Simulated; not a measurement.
# KAg (built on the sites of a database entry of CsAu): following an unstable mode, part 2 of 3

Wanted: the energy along a soft mode of KAg (built on the sites of a database entry of CsAu) and the structure at the end.

DFT PBEsol, scalar-relativistic, plane waves, PAW.

So far, highest frequency on the path or at a solved wavevector (cm⁻¹): step 2 (the dispersion) 132. Also lowest frequency on the path (cm⁻¹): step 2 -25.7.

The structure was built from a prototype and need not be the compound's stable phase.

## (6) Relaxing from the distorted cell

Starting from the lowest point found, all atoms and the cell are let go, so that strain and other modes of the same symmetry can join in.

Contents of input.yaml:

```yaml
crystal:
  lattice:
    - [-3.9831655217, 0.0, 0.0]
    - [0.0, -3.9831655217, -3.9831655217]
    - [0.0, -3.9831655217, 3.9831655217]
  atoms:
    - { symbol: K, position: [0.5, 0.94160746, 0.4915610365] }
    - { symbol: K, position: [0.5, 0.55839254, 0.0084389635] }
    - { symbol: Ag, position: [0.0, 0.3945809276, 0.5152352974] }
    - { symbol: Ag, position: [0.0, 1.1054190724, -0.0152352974] }
kpoints:
  mp_grid: { grid: [10, 8, 8] }
hamiltonian:
  xc: pbesol
scf:
  occupations: { method: methfessel_paxton, width: 0.15 }
output:
  forces: true
  stress: true
  eigenvalues: true
relax:
  adjacent_minimum: "off"
  f_tol: 0.002
  max_steps: 120
  cell: { stress_tol: 0.03 }
```

On the command line:

```sh
> dft run input.yaml --threads 4 --pin off --max-ram 7168MiB --backend cpu --events-out ev --progress --plain --runs-dir out
```

Numbers of over 12 decimals in the logs are rounded to 6 here.

What it wrote:

```text
[...]
Crystal: 4 atoms, lattice volume = 126.391 Å³
Basis set: ecut = 420 eV, 2465 PW (Γ), exchange–correlation on 54×80×80 points (8 copies of the dense FFT grid, shifted against one another)
Bands: 34, of which v1, the nominal top of the filled ones, is band 28 counted from 1 (27 counted from 0)
Symmetry: 4 space group operations
[...]
k-points: 204 of 640
[...]
SCF iter   1: F=—  HF=-18075.703578 eV  |F-HF|=—  |Δ(HF+E_count)|=         —  Δρ=3.47e-3  dr2=1.57e-2  ethr=1.77e-3  ⟨swp⟩=6.2  Hψ=26860  notcnv=0
[...]
SCF iter   7: F=-18075.700689 eV  HF=-18075.700689 eV  |F-HF|=4.34e-9  |Δ(HF+E_count)|=   1.31e-8  S|Δr|=    0.00e0  Δρ=4.67e-6  dr2=5.04e-8  ethr=1.79e-10  ⟨swp⟩=8.5  Hψ=30446  notcnv=0
SCF 1 converged in 7 iterations: F = -18075.700689 eV  dr2 = 5.04e-8
[...]
relax step   1: F+E_penalty+E_count = -18075.70068902 eV  Δ(F+E_penalty+E_count) = +0.000e0 eV  max|allowed force component| = 4.392e-2 eV/Å  Δτ_max = 0.0000 Å  P = -0.458 GPa  Ω = 126.391 Å³  (7 SCF iters, dr2 threshold 1.00e-7 eV, accepted)
Crystal: 4 atoms, lattice volume = 124.930 Å³
Basis set: ecut = 420 eV, 2447 PW (Γ), exchange–correlation on 54×80×80 points (8 copies of the dense FFT grid, shifted against one another)
[...]
SCF iter   7: F=-18075.726692 eV  HF=-18075.726692 eV  |F-HF|=1.15e-8  |Δ(HF+E_count)|=   6.10e-8  S|Δr|=    0.00e0  Δρ=4.61e-6  dr2=6.15e-8  ethr=7.14e-10  ⟨swp⟩=5.0  Hψ=23826  notcnv=0
SCF 2 converged in 7 iterations: F = -18075.726692 eV  dr2 = 6.15e-8
relax step   2: F+E_penalty+E_count = -18075.72669216 eV  Δ(F+E_penalty+E_count) = -2.600e-2 eV  max|allowed force component| = 2.621e-2 eV/Å  Δτ_max = 0.0194 Å  P = -0.269 GPa  Ω = 124.930 Å³  energy of the carried Pulay correction = +1.140e-4 eV  (7 SCF iters, dr2 threshold 4.00e-7 eV, accepted)
Crystal: 4 atoms, lattice volume = 122.635 Å³
Basis set: ecut = 420 eV, 2393 PW (Γ), exchange–correlation on 54×80×80 points (8 copies of the dense FFT grid, shifted against one another)
[...]
SCF iter   7: F=-18075.760424 eV  HF=-18075.760424 eV  |F-HF|=3.71e-8  |Δ(HF+E_count)|=   1.07e-9  S|Δr|=    0.00e0  Δρ=9.28e-6  dr2=1.78e-7  ethr=7.14e-10  ⟨swp⟩=5.4  Hψ=28566  notcnv=0
SCF 3 converged in 7 iterations: F = -18075.760424 eV  dr2 = 1.78e-7
relax step   3: F+E_penalty+E_count = -18075.76042371 eV  Δ(F+E_penalty+E_count) = -3.373e-2 eV  max|allowed force component| = 3.649e-2 eV/Å  Δτ_max = 0.0386 Å  P = +0.233 GPa  Ω = 122.635 Å³  energy of the carried Pulay correction = +2.959e-4 eV  (7 SCF iters, dr2 threshold 4.00e-7 eV, accepted)
[... from here on, the SCF cycles and remarks between the steps are left out ...]
relax step   4: F+E_penalty+E_count = -18075.80122714 eV  Δ(F+E_penalty+E_count) = -4.080e-2 eV  max|allowed force component| = 5.112e-2 eV/Å  Δτ_max = 0.1427 Å  P = +0.075 GPa  Ω = 125.287 Å³  energy of the carried Pulay correction = +8.606e-5 eV  (7 SCF iters, dr2 threshold 4.00e-7 eV, accepted)
relax step   5: F+E_penalty+E_count = -18075.63994007 eV  Δ(F+E_penalty+E_count) = +1.613e-1 eV  max|allowed force component| = 1.314e0 eV/Å  Δτ_max = 0.1956 Å  P = +2.119 GPa  Ω = 126.864 Å³  energy of the carried Pulay correction = -3.670e-5 eV  (8 SCF iters, dr2 threshold 1.63e-7 eV, rejected (line search))
relax step   6: F+E_penalty+E_count = -18075.80287686 eV  Δ(F+E_penalty+E_count) = -1.650e-3 eV  max|allowed force component| = 8.571e-2 eV/Å  Δτ_max = 0.0553 Å  P = +0.437 GPa  Ω = 125.891 Å³  energy of the carried Pulay correction = +3.887e-5 eV  (12 SCF iters, accepted)
relax step   7: F+E_penalty+E_count = -18075.81539936 eV  Δ(F+E_penalty+E_count) = -1.252e-2 eV  max|allowed force component| = 1.618e-2 eV/Å  Δτ_max = 0.0195 Å  P = +0.152 GPa  Ω = 129.306 Å³  energy of the carried Pulay correction = -2.237e-4 eV  (6 SCF iters, dr2 threshold 4.00e-7 eV, accepted)
relax step   8: F+E_penalty+E_count = -18075.81793370 eV  Δ(F+E_penalty+E_count) = -2.534e-3 eV  max|allowed force component| = 5.939e-3 eV/Å  Δτ_max = 0.0192 Å  P = -0.011 GPa  Ω = 131.749 Å³  energy of the carried Pulay correction = -4.073e-4 eV  (7 SCF iters, dr2 threshold 1.95e-7 eV, accepted)
relax step   9: F+E_penalty+E_count = -18075.81817517 eV  Δ(F+E_penalty+E_count) = -2.415e-4 eV  max|allowed force component| = 1.115e-3 eV/Å  Δτ_max = 0.0095 Å  P = +0.015 GPa  Ω = 132.266 Å³  energy of the carried Pulay correction = -4.457e-4 eV  (7 SCF iters, dr2 threshold 9.83e-9 eV, accepted)
relax step  10: F+E_penalty+E_count = -18075.81817335 eV  Δ(F+E_penalty+E_count) = +1.827e-6 eV  max|allowed force component| = 5.827e-4 eV/Å  Δτ_max = 0.0017 Å  P = +0.007 GPa  Ω = 132.456 Å³  energy of the carried Pulay correction = -4.597e-4 eV  (8 SCF iters, accepted)
relax step  11: F+E_penalty+E_count = -18075.82069453 eV  Δ(F+E_penalty+E_count) = -2.521e-3 eV  max|allowed force component| = 5.816e-4 eV/Å  Δτ_max = 0.0000 Å  P = +0.064 GPa  Ω = 132.456 Å³  stress off target by 1.21e-1 GPa  SCF on the basis re-selected at this cell (its energy is not comparable with the rows above)  (8 SCF iters)
relax step  12: F+E_penalty+E_count = -18075.82157474 eV  Δ(F+E_penalty+E_count) = -8.802e-4 eV  max|allowed force component| = 3.299e-3 eV/Å  Δτ_max = 0.0134 Å  P = +0.008 GPa  Ω = 134.142 Å³  energy of the carried Pulay correction = -1.276e-4 eV  (7 SCF iters, dr2 threshold 3.68e-8 eV, accepted)
relax step  13: F+E_penalty+E_count = -18075.82193285 eV  Δ(F+E_penalty+E_count) = -3.581e-4 eV  max|allowed force component| = 9.364e-3 eV/Å  Δτ_max = 0.0222 Å  P = +0.021 GPa  Ω = 136.305 Å³  energy of the carried Pulay correction = -3.067e-4 eV  (8 SCF iters, dr2 threshold 8.59e-9 eV, accepted)
relax step  14: F+E_penalty+E_count = -18075.82211981 eV  Δ(F+E_penalty+E_count) = -1.870e-4 eV  max|allowed force component| = 1.524e-3 eV/Å  Δτ_max = 0.0073 Å  P = +0.001 GPa  Ω = 136.579 Å³  energy of the carried Pulay correction = -3.320e-4 eV  (6 SCF iters, dr2 threshold 1.30e-8 eV, accepted)
[...]
SCF iter   6: F=-18075.822351 eV  HF=-18075.822351 eV  |F-HF|=7.28e-12  |Δ(HF+E_count)|=  2.18e-11  S|Δr|=    0.00e0  Δρ=7.39e-8  dr2=7.05e-12  ethr=1.00e-12  ⟨swp⟩=4.5  Hψ=34374  notcnv=0
SCF 15 converged in 6 iterations: F = -18075.822351 eV  dr2 = 7.05e-12
relax step  15: F+E_penalty+E_count = -18075.82235142 eV  Δ(F+E_penalty+E_count) = -2.316e-4 eV  max|allowed force component| = 1.506e-3 eV/Å  Δτ_max = 0.0000 Å  P = -0.005 GPa  Ω = 136.579 Å³  stress off target by 9.65e-3 GPa  SCF on the basis re-selected at this cell (its energy is not comparable with the rows above)  (6 SCF iters)
[...]
SCF converged after 6 iterations
[...]
Free energy (F): -18075.822351 eV
[...]
Internal energy: -18075.823357 eV  (E = F + TS)
E sigma→0 (E₀):  -18075.822603 eV
Entropy (-TS):   0.001006 eV (0.251 meV/atom)
Fermi energy:    6.234997 eV
[...]
--- Forces (eV/Å), atoms counted from 1 ---
  atom   1  K      0.00000000     0.00078648     0.00096976
  atom   2  K      0.00000000    -0.00078648    -0.00096976
  atom   3  Ag     0.00000000    -0.00150640    -0.00109569
  atom   4  Ag     0.00000000     0.00150640     0.00109569
  max |Σ_I F_I| component: 0.00e0 eV/Å
--- Stress (GPa, compression-positive) ---
       -0.007524       0.000000       0.000000
        0.000000      -0.003369       0.005905
        0.000000       0.005905      -0.004099
  P = ⅓ Tr σ = -0.0050 GPa (-0.050 kbar)
--- Band table (eV; the first three rows and the last of 204) ---
  k-point 0: bands = [... 24 lower, 2.5302, 2.5724, 2.6722, 5.8920, 7.2195, 8.5636, 9.6480, 9.8999, ... 2 higher]
  k-point 1: bands = [... 24 lower, 2.4501, 2.6695, 2.7178, 5.9456, 7.2860, 7.8264, 9.9257, 9.9447, ... 2 higher]
  k-point 2: bands = [... 24 lower, 2.6258, 2.6496, 2.8602, 5.7782, 7.1635, 7.4811, 9.6348, 9.8712, ... 2 higher]
  k-point 203: bands = [... 24 lower, 2.8657, 2.8658, 5.0924, 5.0926, 7.6907, 7.6908, 7.7233, 7.7234, ... 2 higher]
--- Relaxed structure (13 steps of the walk, 12 accepted, 2 SCFs on fresh bases) ---
  F+E_penalty+E_count = -18075.82235142 eV   max|allowed force component| = 1.506e-3 eV/Å   (the final SCF, on the basis selected at the relaxed cell)
  cell:  # Å, volume = 136.5793 Å³
    - [-4.319115, 0.0, 0.0]
    - [0.0, -4.574912, -4.574972]
    - [0.0, -3.455975, 3.456035]
  atoms:
    - { symbol: K, position: [0.5, 0.968415, 0.499986] }
    - { symbol: K, position: [0.5, 0.531585, 1.3638215099365247e-5] }
    - { symbol: Ag, position: [0.0, 0.355121, 0.499994] }
    - { symbol: Ag, position: [0.0, 1.144879, 6.273285144908769e-6] }
```

Elapsed: 3 min, on 4 threads of Arm Neoverse V2, shared host; peak memory 0.92 GiB; 12 min of CPU time.

Step by step:

```csv
step,energy less that of the first step (eV),largest force component (eV/Å),pressure (GPa),volume (Å³)
1,0.0000,0.0439,-0.46,126.39
2,-0.0260,0.0262,-0.27,124.93
3,-0.0597,0.0365,0.23,122.64
4,-0.1005,0.0511,0.08,125.29
5,0.0607,1.3136,2.12,126.86
6,-0.1022,0.0857,0.44,125.89
7,-0.1147,0.0162,0.15,129.31
8,-0.1172,0.0059,-0.01,131.75
9,-0.1175,0.0011,0.01,132.27
10,-0.1175,0.0006,0.01,132.46
11*,-0.1200,0.0006,0.06,132.46
12,-0.1209,0.0033,0.01,134.14
13,-0.1212,0.0094,0.02,136.31
14,-0.1214,0.0015,0.00,136.58
15*,-0.1217,0.0015,0.00,136.58
```

Relaxation steps marked * repeat the geometry before them on a plane-wave basis chosen anew for their cell, so energy and pressure can jump there. Relaxation step 5 was tried and not accepted.

Forces are held to the 4 operations that the run works with; a distortion that breaks them can't arise in this run.

```csv
cell as run,before,after,change
a (Å),3.983,4.319,+8.4 %
b (Å),5.633,6.470,+14.9 %
c (Å),5.633,4.888,-13.2 %
volume (Å³/atom),31.60,34.14,+8.1 %
```

The atoms that moved most (Å, as changes of fractional coordinates times the final cell):

```csv
atom,dx,dy,dz,length
Ag4,0.000,-0.233,-0.128,0.266
Ag3,0.000,0.233,0.128,0.266
K2,0.000,0.152,0.094,0.178
K1,0.000,-0.152,-0.094,0.178
```

Final coordinates:

```cif
data_structure
_symmetry_space_group_name_H-M 'P 1'
_symmetry_Int_Tables_number 1
_cell_length_a 4.3191
_cell_length_b 6.4699
_cell_length_c 4.8875
_cell_angle_alpha 90.001
_cell_angle_beta 90.000
_cell_angle_gamma 90.000
_cell_volume 136.58
loop_
_atom_site_label
_atom_site_type_symbol
_atom_site_fract_x
_atom_site_fract_y
_atom_site_fract_z
_atom_site_occupancy
K1 K 0.50000 0.96842 0.49999 1
K2 K 0.50000 0.53158 0.00001 1
Ag3 Ag 0.00000 0.35512 0.49999 1
Ag4 Ag 0.00000 0.14488 0.00001 1
```

This step gave:

```
pressure        : -0.004997 GPa
volume per atom : 34.14 Å³
```

The distorted start has space group P2/m; the relaxation ends in Pmma.

## (7) The new phase in its own primitive cell

The relaxed structure is symmetrised, reduced to its primitive cell and relaxed tightly, as its phonons need.

input.yaml, the sections that differ from step 6:

```yaml
crystal:
  lattice:
    - [4.8875297209, 0.0, 0.0]
    - [0.0, 4.3191152165, 0.0]
    - [0.0, 0.0, 6.4699453727]
  atoms:
    - { symbol: K, position: [0.25, 0.5, 0.7184152578] }
    - { symbol: K, position: [0.75, 0.5, 0.2815847422] }
    - { symbol: Ag, position: [0.25, 0.0, 0.1051206982] }
    - { symbol: Ag, position: [0.75, 0.0, 0.8948793018] }
kpoints:
  mp_grid: { grid: [8, 8, 6] }
relax:
  adjacent_minimum: "off"
  f_tol: 0.001
  max_steps: 60
  cell: { stress_tol: 0.01 }
# hamiltonian, scf, output: as in step 6
```

What it wrote:

```text
[...]
Crystal: 4 atoms, lattice volume = 136.579 Å³
Basis set: ecut = 420 eV, 2663 PW (Γ), exchange–correlation on 72×60×90 points (8 copies of the dense FFT grid, shifted against one another)
Bands: 34, of which v1, the nominal top of the filled ones, is band 28 counted from 1 (27 counted from 0)
Symmetry: 8 space group operations
[...]
k-points: 100 of 384
[...]
cell:  # Å, volume = 137.5611 Å³
    - [4.874555, 0, 0]
    - [0, 4.314079, 2.369329963670934e-18]
    - [0, 3.549207341422681e-18, 6.541426]
  atoms:
    - { symbol: K, position: [0.250000, 0.500000, 0.719687] }
    - { symbol: K, position: [0.750000, 0.500000, 0.280313] }
    - { symbol: Ag, position: [0.250000, -1.3283469478578007e-19, 0.103523] }
    - { symbol: Ag, position: [0.750000, 1.3283469478577997e-19, 0.896477] }
[key lines of the parts left out:]
SCF converged after 6 iterations
Free energy (F): -18075.822680 eV
Fermi energy:    6.170634 eV
P = ⅓ Tr σ = 0.0006 GPa (0.006 kbar)
```

Elapsed: 44 s, on 4 threads; peak memory 0.66 GiB; 2.9 min of CPU time.

Relaxation path:

```csv
step,energy less that of the first step (eV),largest force component (eV/Å),pressure (GPa),volume (Å³)
1,0.0000,0.0019,0.00,136.58
2,0.0000,0.0011,0.00,136.58
3,-0.0001,0.0020,0.01,136.67
4,-0.0001,0.0040,-0.01,137.10
5,-0.0002,0.0017,0.00,137.31
6,-0.0001,0.0048,-0.01,137.77
7,-0.0001,0.0004,0.00,137.56
8*,-0.0002,0.0005,0.00,137.56
```

Relaxation steps marked * repeat the geometry before them on a plane-wave basis chosen anew for their cell, so energy and pressure can jump there. Relaxation step 6 was tried and not accepted.

Forces are held to the 8 operations that the run works with; a distortion that breaks them can't arise in this run.

```csv
"conventional cell, symmetrised",before,after,change
a (Å),4.888,4.875,-0.3 %
b (Å),4.319,4.314,-0.1 %
c (Å),6.470,6.541,+1.1 %
volume (Å³/atom),34.14,34.39,+0.7 %
```

The atoms that moved most (Å, as changes of fractional coordinates times the final cell):

```csv
atom,dx,dy,dz,length
Ag3,0.000,0.000,-0.010,0.010
Ag4,0.000,0.000,0.010,0.010
K1,0.000,0.000,0.008,0.008
K2,0.000,0.000,-0.008,0.008
```

Final coordinates:

```xyz
4
Lattice="4.8746 0.0000 0.0000 0.0000 4.3141 0.0000 0.0000 0.0000 6.5414" Properties=species:S:1:pos:R:3 pbc="T T T"
K     1.2186    2.1570    4.7078
K     3.6559    2.1570    1.8336
Ag    1.2186    0.0000    0.6772
Ag    3.6559    0.0000    5.8642
```

This step gave:

- pressure: 6.23e-4 GPa
- volume per atom: 34.39 Å³

The largest force component left is 0.45 meV/Å and the pressure is 0.001 GPa, within the tolerances set. The cell now holds 34.39 Å³/atom.

(Part 2 of 3 ends here.)

[Logs are printed without paths, hosts, clocks, repeated set-up lines and the standing remarks that a program may print on its own settings, such as how far it seeks lower states.]

[Hosts, paths, dates, database ids (printed as entryN), source tags and the programs' standing remarks are cut or masked in the printed files.]
